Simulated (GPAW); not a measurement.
# STM contrast on Ti2CO2 MXene monolayer

What would a tunnelling microscope show on Ti2CO2 MXene monolayer?

Calculated with GPAW 26.7.0; GPAW, PAW setups; layer in a repeated cell with vacuum, relaxation of atoms and in-plane cell, in the first sound run; inputs show where later runs differ.

### 1. Starting point

The cell holds 5 atoms: 2 O, 2 Ti and 1 C. Cell: a = 3.100 Å, b = 3.100 Å, c = 20.643 Å, α = 90.0°, β = 90.0°, γ = 120.0°. Vacuum lies along c.

### 2. Relaxing the atoms

Forces are removed first; all later runs use this geometry.

run.py

```python
import json
import numpy as np
from ase import Atoms
from ase.filters import FrechetCellFilter
from ase.optimize import BFGS
from gpaw import GPAW, PW

slab = Atoms(
    ['O', 'Ti', 'C', 'Ti', 'O'],
    positions=[
        [-0.00000, 1.78992, 8.00000],
        [1.55012, 0.89496, 9.09826],
        [0.00000, 0.00000, 10.32153],
        [-0.00000, 1.78992, 11.54480],
        [1.55012, 0.89496, 12.64306]],
    cell=[[3.10024, 0.0, 0.0], [-1.55012, 2.68489, 0.0], [0.0, 0.0, 20.6431]],
    pbc=[True, True, True])

slab.calc = GPAW(mode=PW(600), xc='PBE', kpts={'size': (12, 12, 1), 'gamma': True},
                 occupations={'name': 'fermi-dirac', 'width': 0.05}, nbands='160%',
                 convergence={'density': 1e-05}, maxiter=200,
                 symmetry={'tolerance': 1e-3}, txt='slab.txt')
result = {}
# The in-plane cell is free; stress needs a cell that repeats along all three vectors
path = []
opt = BFGS(FrechetCellFilter(slab, mask=[1, 1, 0, 0, 0, 1]), maxstep=0.2)
opt.attach(lambda: path.append((slab.get_potential_energy(), slab.positions.tolist(), slab.get_forces().tolist())))
result['relaxed'] = bool(opt.run(fmax=0.02, steps=45))
result['path'] = path
result['cell'] = slab.cell.tolist()
print('in-plane lattice', slab.cell.cellpar().round(4)[[0, 1, 5]])
energy = slab.get_potential_energy()
fermi = slab.calc.get_fermi_level()
v = slab.calc.get_electrostatic_potential().mean((0, 1)) - fermi
n = slab.calc.get_pseudo_density().mean((0, 1))
L = slab.cell[2, 2]
z = np.arange(len(v)) * L / len(v)
low, high = slab.positions[:, 2].min(), slab.positions[:, 2].max()
below, above = np.interp([low - 5.8, high + 5.8], z, v)
slopes = [np.interp(x, z, np.gradient(v, z)) for x in (low - 5.8, high + 5.8)]
eps = np.array([[slab.calc.get_eigenvalues(k, s) for k in range(len(slab.calc.get_ibz_k_points()))]
                for s in range(slab.calc.get_number_of_spins())]) - fermi
top, bottom = eps[eps < 0].max(), eps[eps > 0].min()
dipole = slab.get_dipole_moment()[2]
print(f'energy {energy:.4f} eV, Fermi level {fermi:.4f} eV, dipole {dipole:.5f} e A')
print(f'potential 5.8 A off the faces, from the Fermi level: lower {below:.4f} eV, upper {above:.4f} eV')
print(f'slope of the potential there: lower {slopes[0]:.5f}, upper {slopes[1]:.5f} eV/A')
print(f'nearest levels on the mesh: {top:.4f} and {bottom:.4f} eV')
print('magnetic moment', round(slab.get_magnetic_moment(), 3))
result.update(energy=energy, fermi=fermi, dipole=dipole, below=below, above=above, slopes=slopes, edges=[top, bottom],
              z=z.tolist(), v=v.tolist(), n=n.tolist(), positions=slab.positions.tolist(),
              forces=slab.get_forces(apply_constraint=False).tolist(), moments=slab.get_magnetic_moments().tolist())
json.dump(result, open('result.json', 'w'))
```

Launch:

```bash
OMP_NUM_THREADS=1 OPENBLAS_NUM_THREADS=1 python run.py
```

The program printed:

```text
Step          Energy          fmax
BFGS:    0      -42.200836        3.658260
BFGS:    1      -42.694411        1.828031
BFGS:    2      -42.922128        0.641105
BFGS:    3      -42.935113        0.562291
BFGS:    4      -42.953085        0.227929
BFGS:    5      -42.950418        0.115756
BFGS:    6      -42.949072        0.104063
BFGS:    7      -42.947708        0.113892
BFGS:    8      -42.944704        0.081461
BFGS:    9      -42.944150        0.030067
BFGS:   10      -42.944542        0.006291
in-plane lattice [  3.0112   3.0112 120.    ]
energy -42.9439 eV, Fermi level -1.1648 eV, dipole -0.00056 e A
potential 5.8 A off the faces, from the Fermi level: lower 5.7431 eV, upper 5.7459 eV
slope of the potential there: lower -0.00093, upper -0.00032 eV/A
nearest levels on the mesh: -0.1073 and 0.1685 eV
magnetic moment 0.0
```

Wall time 7.7 min (1 thread of AMD EPYC 7R13 (Zen 3), shared host); peak memory 0.38 GiB.

This run has no spin polarisation, although Ti can carry a moment.

Numbers from this step:

- dipole along the normal: -5.55e-4 e·Å
- levels nearest the Fermi level on the mesh: -0.1073, 0.1685 eV from the Fermi level

Electrostatic potential energy of an electron (without an applied field's), less the Fermi level, planar mean against z:

```
z (Å)  electrostatic potential energy of an electron (without an applied field's), less the Fermi level, planar mean (eV)
  0.0                                                                                                                5.74
  0.5                                                                                                                5.74
  1.0                                                                                                                5.74
  1.5                                                                                                                5.74
  2.0                                                                                                                5.74
  2.5                                                                                                                5.74
  3.0                                                                                                                5.74
  3.5                                                                                                                5.74
  4.0                                                                                                                5.74
  4.5                                                                                                                5.74
  5.0                                                                                                                5.74
  5.5                                                                                                                5.74
  6.0                                                                                                                5.72
  6.5                                                                                                                5.65
  7.0                                                                                                                5.21
  7.5                                                                                                                2.40
  8.0                                                                                                               -11.0
  8.5                                                                                                               -12.2
  9.0                                                                                                               -19.3
  9.5                                                                                                               -9.74
 10.0                                                                                                               -6.96
 10.5                                                                                                               -9.47
 11.0                                                                                                               -7.00
 11.5                                                                                                               -18.2
 12.0                                                                                                               -14.3
 12.5                                                                                                               -13.1
 13.0                                                                                                              0.0592
 13.5                                                                                                                4.87
 14.0                                                                                                                5.60
 14.5                                                                                                                5.72
 15.0                                                                                                                5.74
 15.5                                                                                                                5.75
 16.0                                                                                                                5.75
 16.5                                                                                                                5.75
 17.0                                                                                                                5.75
 17.5                                                                                                                5.75
 18.0                                                                                                                5.75
 18.5                                                                                                                5.75
 19.0                                                                                                                5.75
 19.5                                                                                                                5.75
 20.0                                                                                                                5.75
 20.5                                                                                                                5.74
```

The pseudo valence density, planar mean by z:

```
z (Å)  pseudo valence density, planar mean (e/Å³)
  5.0                                      3.2e-5
  5.5                                      1.7e-4
  6.0                                     0.00101
  6.5                                     0.00618
  7.0                                      0.0403
  7.5                                       0.271
  8.0                                       0.916
  8.5                                        1.01
  9.0                                        1.55
  9.5                                       0.723
 10.0                                       0.509
 10.5                                       0.529
 11.0                                       0.551
 11.5                                        1.44
 12.0                                        1.14
 12.5                                       0.993
 13.0                                       0.438
 13.5                                      0.0706
 14.0                                      0.0106
 14.5                                     0.00173
 15.0                                      2.9e-4
 15.5                                      5.1e-5
```

The relaxation lowered the energy of the cell by 0.743 eV (energies extrapolated to zero smearing; the optimiser's log prints free energies). The largest force left on a free atom is 0.0063 eV/Å.

(Part 1 of 2 ends here.)

[Logs are printed without paths, hosts, clocks, repeated set-up lines and the standing remarks that a program may print on its own settings, such as how far it seeks lower states.]

[Hosts, paths, dates, database ids (printed as entryN), source tags and the programs' standing remarks are cut or masked in the printed files.]
